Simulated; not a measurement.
**S on Ru(0001): change of the work function**

How does S on the fcc site change the work function of Ru(0001) as the layer fills?

Calculated with an electronic-structure code; plane-wave DFT, PBE, built-in PAW.

Most raw output is cut from this account.

### 1. The structure

The cell holds 4 atoms: 4 Ru. Its edges and angles: a = 2.700 Å, b = 2.700 Å, c = 24.415 Å, α = 90.0°, β = 90.0°, γ = 60.0°. Vacuum lies along c.

Structure file:

```cif
data_structure
_symmetry_space_group_name_H-M 'P 1'
_symmetry_Int_Tables_number 1
_cell_length_a 2.7000
_cell_length_b 2.7000
_cell_length_c 24.4152
_cell_angle_alpha 90.000
_cell_angle_beta 90.000
_cell_angle_gamma 60.000
_cell_volume 154.14
loop_
_atom_site_label
_atom_site_type_symbol
_atom_site_fract_x
_atom_site_fract_y
_atom_site_fract_z
_atom_site_occupancy
Ru1 Ru 0.66667 0.66667 0.36862 1
Ru2 Ru 0.00000 0.00000 0.45621 1
Ru3 Ru 0.66667 0.66667 0.54379 1
Ru4 Ru 0.00000 0.00000 0.63138 1
```

### 2. The clean slab

The bare slab comes first, as the zero from which every change is counted. The two lowest layers are held at bulk places and the upper ones relax. The dipole correction removes the false field that a one-sided slab makes across the periodic vacuum, so each face gets a flat vacuum level of its own.

input.yaml reads:

```yaml
crystal:
  lattice:
    - [2.7, 0.0, 0.0]
    - [1.35, 2.3382685902, 0.0]
    - [0.0, 0.0, 24.4152]
  atoms:
    - { symbol: Ru, position: [0.6666666667, 0.6666666667, 0.3686228251] }
    - { symbol: Ru, position: [0.0, 0.0, 0.4562076084] }
    - { symbol: Ru, position: [0.6666666667, 0.6666666667, 0.5437923916] }
    - { symbol: Ru, position: [0.0, 0.0, 0.6313771749] }
kpoints:
  mp_grid: { grid: [12, 12, 1] }
hamiltonian:
  xc: pbe
scf:
  occupations: { method: fermi_dirac, width: 0.1 }
  convergence: { dr2_threshold: 1.0e-08 }
efield:
  axis: 3
  dipole_correction: true
  ramp_position: 0.97
  ramp_width: 0.06
relax:
  f_tol: 0.02
  max_steps: 60
  constraints: [{ sites: [0, 1] }]
output:
  write_potential: true
  write_density: true
  volumetric_format: npy
```

On the command line:

```bash
$ dft run input.yaml --threads 4 --pin off --max-ram 16384MiB --backend cpu --events-out ev --progress --plain --runs-dir out
```

Elapsed: 9.2 s, on 4 threads of Arm Neoverse V1, shared host; peak memory 0.46 GiB; 36 s of CPU time.

Step by step:

| step | energy less that of the first step (eV) | largest force component (eV/Å) |
| --- | --- | --- |
| 1 | 0.0000 | 0.5365 |
| 2 | -0.0100 | 0.2640 |
| 3 | -0.0132 | 0.0173 |

The run keeps the 6 symmetry operations that it works with, so distortions that break them were not tested.

The atoms that moved most (Å):

```csv
atom,dx,dy,dz,length
Ru4,0.000,0.000,-0.034,0.034
Ru3,0.000,0.000,0.019,0.019
```

Final coordinates:

```xyz
4
Lattice="2.7000 0.0000 0.0000 1.3500 2.3383 0.0000 0.0000 0.0000 24.4152" Properties=species:S:1:pos:R:3
Ru    2.7000    1.5588    9.0000
Ru    0.0000    0.0000   11.1384
Ru    2.7000    1.5588   13.2962
Ru    0.0000    0.0000   15.3813
```

This step gave:

```
energy at zero smearing        : -23512.6524 eV
work function, upper face      : 5.046 eV
work function, lower face      : 5.075 eV
dipole along the normal        : 0.001038 e·Å
step between the vacuum levels : -0.02975 eV
```

Running mean over 2.138 Å of the planar mean; the ramp of the sawtooth is left out. Table of electron's electrostatic potential energy less the Fermi level by z:

```
z (Å)  electron's electrostatic potential energy less the Fermi level (eV)
  3.0                                                                 5.08
  3.5                                                                 5.07
  4.0                                                                 5.07
  4.5                                                                 5.07
  5.0                                                                 5.07
  5.5                                                                 5.05
  6.0                                                                 4.98
  6.5                                                                 4.76
  7.0                                                                 3.94
  7.5                                                                0.744
  8.0                                                                -6.27
  8.5                                                                -12.3
  9.0                                                                -14.2
  9.5                                                                -14.5
 10.0                                                                -14.6
 10.5                                                                -14.7
 11.0                                                                -14.8
 11.5                                                                -14.8
 12.0                                                                -14.6
 12.5                                                                -14.7
 13.0                                                                -14.9
 13.5                                                                -15.0
 14.0                                                                -15.4
 14.5                                                                -15.4
 15.0                                                                -14.8
 15.5                                                                -14.1
 16.0                                                                -11.4
 16.5                                                                -4.48
 17.0                                                                 1.85
 17.5                                                                 4.21
 18.0                                                                 4.81
 18.5                                                                 4.98
 19.0                                                                 5.03
 19.5                                                                 5.04
 20.0                                                                 5.04
 20.5                                                                 5.05
 21.0                                                                 5.05
```

The relaxation took 3 steps and lowered the energy by 0.013 eV; the largest force on the free atoms ends at 0.017 eV/Å.

The work function of the upper face is 5.05 eV.

### 3. The covered slab, k-mesh 4×4×1, coverage 0.111 ML

System of this step: S/Ru(0001). The cell holds 37 atoms: 36 Ru and 1 S. Cell: a = 8.100 Å, b = 8.100 Å, c = 26.444 Å, α = 90.0°, β = 90.0°, γ = 60.0°. Vacuum lies along c.

The clean slab as it ended is repeated in the plane and the adsorbate is set on one face; the cell's size fixes the coverage, and the k-mesh shrinks with it to keep the sampling density about even. Adsorbate and upper layers relax, since the dipole depends on the height.

input.yaml reads:

```yaml
crystal:
  lattice:
    - [8.1, 0.0, 0.0]
    - [4.05, 7.0148057706, 0.0]
    - [0.0, 0.0, 26.4437756998]
  atoms:
    - { symbol: Ru, position: [0.2222222222, 0.2222222222, 0.3403447413] }
    - { symbol: Ru, position: [0.0, 0.0, 0.4212106519] }
    - { symbol: Ru, position: [0.2222222222, 0.2222222222, 0.502809769] }
    - { symbol: Ru, position: [0.0, 0.0, 0.5816607821] }
    - { symbol: Ru, position: [0.2222222222, 0.5555555556, 0.3403447413] }
    - { symbol: Ru, position: [0.0, 0.3333333333, 0.4212106519] }
    - { symbol: Ru, position: [0.2222222222, 0.5555555556, 0.502809769] }
    - { symbol: Ru, position: [0.0, 0.3333333333, 0.5816607821] }
[... 25 atom lines left out ...]
    - { symbol: Ru, position: [0.6666666667, 0.6666666667, 0.4212106519] }
    - { symbol: Ru, position: [0.8888888889, 0.8888888889, 0.502809769] }
    - { symbol: Ru, position: [0.6666666667, 0.6666666667, 0.5816607821] }
    - { symbol: S, position: [0.1111111111, 0.1111111111, 0.6596552587] }
kpoints:
  mp_grid: { grid: [4, 4, 1] }
hamiltonian:
  xc: pbe
scf:
  occupations: { method: fermi_dirac, width: 0.1 }
  convergence: { dr2_threshold: 1.0e-08 }
efield:
  axis: 3
  dipole_correction: true
  ramp_position: 0.97
  ramp_width: 0.06
relax:
  f_tol: 0.02
  max_steps: 60
  constraints:
    - { sites: [0, 1, 4, 5, 8, 9, 12, 13, 16, 17, 20, 21, 24, 25, 28, 29, 32, 33] }
output:
  write_potential: true
  write_density: true
  volumetric_format: npy
```

Run time: 11 min. Hardware: 4 threads; peak memory 8.8 GiB; 31 min of CPU time.

The steps of the relaxation:

```csv
step,energy less that of the first step (eV),largest force component (eV/Å)
1,0.0000,2.8636
2,-0.5324,1.0128
3,-0.5873,0.2309
4,-0.5933,0.0793
5,-0.5948,0.0086
```

Forces are held to the 6 operations that the run works with; a distortion that breaks them can't arise in this run.

The atoms that moved most (Å):

```csv
atom,dx,dy,dz,length
S37,0.000,0.000,-0.276,0.276
Ru4,-0.001,-0.001,0.056,0.056
Ru16,0.001,-0.001,0.056,0.056
Ru8,0.000,0.002,0.056,0.056
Ru24,0.000,-0.035,-0.004,0.035
Ru32,-0.030,0.018,-0.004,0.035
Ru20,0.030,0.018,-0.004,0.035
Ru23,0.004,-0.003,-0.023,0.023
```

Final coordinates:

```
Ru S
1.0
     8.10000    0.00000    0.00000
     4.05000    7.01481    0.00000
     0.00000    0.00000   26.44378
Ru S
36 1
Direct
  0.22222 0.22222 0.34034
  0.00000 0.00000 0.42121
  0.22198 0.22198 0.50281
  0.99988 0.99988 0.58378
  0.22222 0.55556 0.34034
  0.00000 0.33333 0.42121
  0.22110 0.55612 0.50287
  0.99988 0.33358 0.58378
  0.22222 0.88889 0.34034
  0.00000 0.66667 0.42121
  0.22198 0.88937 0.50281
  0.00047 0.66643 0.58103
  0.55556 0.22222 0.34034
  0.33333 0.00000 0.42121
  0.55612 0.22110 0.50287
  0.33358 0.99988 0.58378
  0.55556 0.55556 0.34034
  0.33333 0.33333 0.42121
  0.55612 0.55612 0.50287
  0.33584 0.33584 0.58151
  0.55556 0.88889 0.34034
  0.33333 0.66667 0.42121
  0.55628 0.88853 0.50195
  0.33584 0.66165 0.58151
  0.88889 0.22222 0.34034
  0.66667 0.00000 0.42121
  0.88937 0.22198 0.50281
  0.66643 0.00047 0.58103
  0.88889 0.55556 0.34034
  0.66667 0.33333 0.42121
  0.88853 0.55628 0.50195
  0.66165 0.33584 0.58151
  0.88889 0.88889 0.34034
  0.66667 0.66667 0.42121
  0.88853 0.88853 0.50195
  0.66643 0.66643 0.58103
  0.11111 0.11111 0.64922
```

This step gave:

```yaml
energy_at_zero_smearing: -212518.4547 eV
work_function_upper_face: 5.144 eV
dipole_along_the_normal: -0.02176 e·Å
step_between_the_vacuum_levels: 0.06931 eV
```

Running mean over 2.138 Å of the planar mean; the ramp of the sawtooth is left out. Electron's electrostatic potential energy less the Fermi level against z:

| z (Å) | electron's electrostatic potential energy less the Fermi level (eV) |
| --- | --- |
| 3.5 | 5.08 |
| 4.0 | 5.07 |
| 4.5 | 5.07 |
| 5.0 | 5.07 |
| 5.5 | 5.05 |
| 6.0 | 4.99 |
| 6.5 | 4.76 |
| 7.0 | 3.94 |
| 7.5 | 0.769 |
| 8.0 | -6.26 |
| 8.5 | -12.4 |
| 9.0 | -14.2 |
| 9.5 | -14.5 |
| 10.0 | -14.7 |
| 10.5 | -14.8 |
| 11.0 | -14.8 |
| 11.5 | -14.8 |
| 12.0 | -14.7 |
| 12.5 | -14.7 |
| 13.0 | -14.9 |
| 13.5 | -15.0 |
| 14.0 | -15.2 |
| 14.5 | -15.2 |
| 15.0 | -14.8 |
| 15.5 | -14.3 |
| 16.0 | -12.0 |
| 16.5 | -5.54 |
| 17.0 | 0.669 |
| 17.5 | 3.15 |
| 18.0 | 4.06 |
| 18.5 | 4.67 |
| 19.0 | 5.02 |
| 19.5 | 5.12 |
| 20.0 | 5.14 |
| 20.5 | 5.14 |
| 21.0 | 5.14 |
| 21.5 | 5.14 |
| 22.0 | 5.14 |
| 22.5 | 5.14 |
| 23.0 | 5.14 |

The relaxation took 5 steps and lowered the energy by 0.59 eV; the largest force on the free atoms ends at 0.0086 eV/Å.

The covered face has 5.14 eV, +0.10 eV against the clean one; the bare back face has moved by -0.00 eV, a measure of how thin the slab is.

### 4. The covered slab, k-mesh 6×6×1, coverage 0.25 ML

System of this step: S/Ru(0001). The cell holds 17 atoms: 16 Ru and 1 S. Its edges and angles: a = 5.400 Å, b = 5.400 Å, c = 26.444 Å, α = 90.0°, β = 90.0°, γ = 60.0°. Vacuum lies along c.

Another coverage, to see how the dipoles act on each other as their distance changes.

input.yaml reads:

```yaml
crystal:
  lattice:
    - [5.4, 0.0, 0.0]
    - [2.7, 4.6765371804, 0.0]
    - [0.0, 0.0, 26.4437756998]
  atoms:
    - { symbol: Ru, position: [0.3333333333, 0.3333333333, 0.3403447413] }
    - { symbol: Ru, position: [0.0, 0.0, 0.4212106519] }
    - { symbol: Ru, position: [0.3333333333, 0.3333333333, 0.502809769] }
    - { symbol: Ru, position: [0.0, 0.0, 0.5816607821] }
    - { symbol: Ru, position: [0.3333333333, 0.8333333333, 0.3403447413] }
    - { symbol: Ru, position: [0.0, 0.5, 0.4212106519] }
    - { symbol: Ru, position: [0.3333333333, 0.8333333333, 0.502809769] }
    - { symbol: Ru, position: [0.0, 0.5, 0.5816607821] }
    - { symbol: Ru, position: [0.8333333333, 0.3333333333, 0.3403447413] }
    - { symbol: Ru, position: [0.5, 0.0, 0.4212106519] }
    - { symbol: Ru, position: [0.8333333333, 0.3333333333, 0.502809769] }
    - { symbol: Ru, position: [0.5, 0.0, 0.5816607821] }
    - { symbol: Ru, position: [0.8333333333, 0.8333333333, 0.3403447413] }
    - { symbol: Ru, position: [0.5, 0.5, 0.4212106519] }
    - { symbol: Ru, position: [0.8333333333, 0.8333333333, 0.502809769] }
    - { symbol: Ru, position: [0.5, 0.5, 0.5816607821] }
    - { symbol: S, position: [0.1666666667, 0.1666666667, 0.6596552587] }
kpoints:
  mp_grid: { grid: [6, 6, 1] }
hamiltonian:
  xc: pbe
scf:
  occupations: { method: fermi_dirac, width: 0.1 }
  convergence: { dr2_threshold: 1.0e-08 }
efield:
  axis: 3
  dipole_correction: true
  ramp_position: 0.97
  ramp_width: 0.06
relax:
  f_tol: 0.02
  max_steps: 60
  constraints: [{ sites: [0, 1, 4, 5, 8, 9, 12, 13] }]
output:
  dos: { projected: true, e_range: [-8, 4] }
  write_potential: true
  write_density: true
  volumetric_format: npy
  elf: true
```

Elapsed: 2.5 min, on 4 threads; peak memory 2.6 GiB; 9.7 min of CPU time.

Step by step:

```csv
step,energy less that of the first step (eV),largest force component (eV/Å)
1,0.0000,2.8839
2,-0.5045,0.9601
3,-0.5422,0.2655
4,-0.5549,0.0614
5,-0.5548,0.0659
6,-0.5554,0.0069
```

Relaxation step 5 was tried and not accepted.

The run keeps the 6 symmetry operations that it works with, so distortions that break them were not tested.

The atoms that moved most (Å):

| atom | dx | dy | dz | length |
| --- | --- | --- | --- | --- |
| S17 | 0.000 | 0.000 | -0.278 | 0.278 |
| Ru15 | 0.000 | 0.000 | -0.052 | 0.052 |
| Ru4 | 0.014 | 0.008 | 0.031 | 0.035 |
| Ru12 | -0.014 | 0.008 | 0.031 | 0.035 |
| Ru8 | 0.000 | -0.017 | 0.031 | 0.035 |
| Ru11 | 0.000 | 0.000 | 0.005 | 0.005 |
| Ru3 | 0.000 | 0.000 | 0.005 | 0.005 |
| Ru7 | 0.000 | 0.000 | 0.005 | 0.005 |

The relaxed structure:

```xyz
17
Lattice="5.4000 0.0000 0.0000 2.7000 4.6765 0.0000 0.0000 0.0000 26.4438" Properties=species:S:1:pos:R:3
Ru    2.7000    1.5588    9.0000
Ru    0.0000    0.0000   11.1384
Ru    2.6998    1.5587   13.3017
Ru    0.0144    0.0083   15.4120
Ru    4.0500    3.8971    9.0000
Ru    1.3500    2.3383   11.1384
Ru    4.0500    3.8973   13.3017
Ru    1.3500    2.3217   15.4120
Ru    5.4000    1.5588    9.0000
Ru    2.7000    0.0000   11.1384
Ru    5.4002    1.5587   13.3017
Ru    2.6856    0.0083   15.4120
Ru    6.7500    3.8971    9.0000
Ru    4.0500    2.3383   11.1384
Ru    6.7500    3.8971   13.2446
Ru    4.0500    2.3383   15.3812
S     1.3500    0.7794   17.1655
```

Numbers from this step:

```yaml
energy_at_zero_smearing: -94955.1874 eV
work_function_upper_face: 5.240 eV
work_function_lower_face: 5.055 eV
dipole_along_the_normal: -0.02578 e·Å
step_between_the_vacuum_levels: 0.1848 eV
```

The density of states has structure finer than the step of the table below, so its rows give means over 0.5 eV, whole bins alone (the curve runs from -8 to 1.98 eV). Peaks (eV: height): -3.34: 55.5, -2.92: 39.0, -2.11: 51.5, -1.92: 39.5, -1.74: 52.0, -1.47: 39.0, 0.81: 52.5.

The density of states by energy, zero at the Fermi level; means over each step:

```
energy (eV)  density of states (states/eV a cell)
       -7.5                                 0.329
       -7.0                                 0.919
       -6.5                                  1.21
       -6.0                                  10.3
       -5.5                                  22.7
       -5.0                                  20.5
       -4.5                                  21.7
       -4.0                                  18.7
       -3.5                                  20.2
       -3.0                                  20.2
       -2.5                                  23.9
       -2.0                                  32.3
       -1.5                                  25.4
       -1.0                                  18.4
       -0.5                                  18.2
        0.0                                  18.7
        0.5                                  18.0
        1.0                                  26.8
        1.5                                  24.4
```

Projected DOS per atom over height of the atomic layer and energy from the Fermi level. Layers: Ru4 Ru4 Ru4 Ru4 S from below.

Ten even steps from '_' (0.00 states/eV) to '@' (2.42 states/eV), each cell a mean:
```
------==::
++####++::
##******..
++==--==..
**----++..
**----++..
++----==::
##====**::
@@++++##::
****++**..
****##**::
--========
======----
++++====::
++**==**##
--**++====
::####==--
__====::..
__________
__________
__________
__________
```
Columns: height of the atomic layer (Å) from 9 to 17.2 (not evenly spaced); rows upwards: energy from the Fermi level (eV) from -7.96 to 1.95.

Valence density in the ca plane at fractional y = 0.000, with atoms of Ru within 0.2 Å of it. It is the smooth field of the valence electrons, not physical close to the nuclei.

Ten steps, logarithmic in the rise over the least value, from '0' (0.00 × 1e0 e/Å³) to '9' (9.79 × 1e0 e/Å³), each cell a mean:
```
22333479996333333479985210000000000000000000
23443347764334433357763100000000000000000000
35654334433345543334432100000000000000000000
35654333333346653333332100000000000000000000
34543345653334543345542100000000000000000000
23333368985333333468874210000000000000000000
22333479997333333589985211000000000000000000
23333469996333333479985322100000000000000000
23443357764334433357764333210000000000000000
35554334433345553334433444321000000000000000
35654333333345653333333444321000000000000000
34543345653334543346644444310000000000000000
23333368985333333478975332210000000000000000
22333479997433333589986321100000000000000000
```
Columns run along c (16.0 Å, from fractional 0.31 to 0.92 of the cell), rows up along a (5.4 Å). Atoms in or near the plane, at fractional coordinates: Ru at (0.42, 0.00), Ru at (0.58, 0.00), Ru at (0.42, 0.50), Ru at (0.58, 0.50).

ELF in the ca plane at fractional y = 0.000, with atoms of Ru within 0.2 Å of it. It is the smooth field of the valence electrons, not physical close to the nuclei.

Ten even steps from '0' (0.00) to '9' (0.86), each cell a mean:
```
33333257675233333266674222110000000000000000
23323335653332223236642111000000000000000000
24442333333324432323332210000000000000000000
24542333333224532333333210000000000000000000
23332324433323333224432210000000000000000000
33223347764332233257763111100000000000000000
44333266465233333375474233321000000000000000
33333257575233333366674467653100000000000000
33323335653332323346643689986310000000000000
24432323333324432333324899997420000000000000
24542333333224532333335899997420000000000000
23332323432323332334434799986410000000000000
33223347774332233357763588874210000000000000
44333266365233333375474245532100000000000000
```
Columns run along c (16.0 Å, from fractional 0.31 to 0.92 of the cell), rows up along a (5.4 Å). Atoms in or near the plane, at fractional coordinates: Ru at (0.42, 0.00), Ru at (0.58, 0.00), Ru at (0.42, 0.50), Ru at (0.58, 0.50).

Electrostatic potential energy in the ca plane at fractional y = 0.000, with atoms of Ru within 0.2 Å of it. With pseudopotentials it is smooth inside the atoms' cores, unlike the true potential.

Ten even steps from '0' (-85 eV) to '9' (10 eV), each cell a mean:
```
99999850015899999830027999999999999999999999
98889975458998889874468999999999999999999999
87678998889987689998899999999999999999999999
87678999999986679999999999999999999999999999
98789987678987789987789999999999999999999999
99999862137999999851148999999999999999999999
99999840005899999720016999999999999999999999
99999850016899999830027999999999999999999999
98889975458998889874468999999999999999999999
87678998889987678998889878999999999999999999
87678999999986678999899877899999999999999999
98789987678988789986688888999999999999999999
99999962137999999851147999999999999999999999
99999840005899999720016999999999999999999999
```
Columns run along c (16.0 Å, from fractional 0.31 to 0.92 of the cell; values clipped at the 3rd and 97th percentile), rows up along a (5.4 Å). Atoms in or near the plane, at fractional coordinates: Ru at (0.42, 0.00), Ru at (0.58, 0.00), Ru at (0.42, 0.50), Ru at (0.58, 0.50).

The relaxation took 6 steps and lowered the energy by 0.56 eV; the largest force on the free atoms ends at 0.0069 eV/Å.

By hand: a sheet of dipoles makes a step −p/(ε₀A) in the electron's potential. With e/ε₀ = 180.95 V·Å, p = -0.02578 e·Å and A = 25.25 Å², that is −180.95 × (-0.02578) / 25.25 = +0.185 eV, and the two vacuum levels of the run differ by +0.185 eV.

The covered face has 5.24 eV, +0.19 eV against the clean one; the bare back face has moved by -0.02 eV, a measure of how thin the slab is.

(Continued in part 2 of 2.)

[Logs are printed without paths, hosts, clocks, repeated set-up lines and the standing remarks that a program may print on its own settings, such as how far it seeks lower states.]

[Hosts, paths, dates, database ids (printed as entryN), source tags and the programs' standing remarks are cut or masked in the printed files.]

[Maps of the electrostatic potential energy from the program leave out the sawtooth potential of an applied field or a dipole correction, so their vacuum need not be flat; planar profiles and work functions include it.]

[The density of states shown here was stored with 400 of the rows of the run's finer table, so its peaks can read low, often by over a quarter, or be missed, and its means over a window can be off by a tenth or more.]
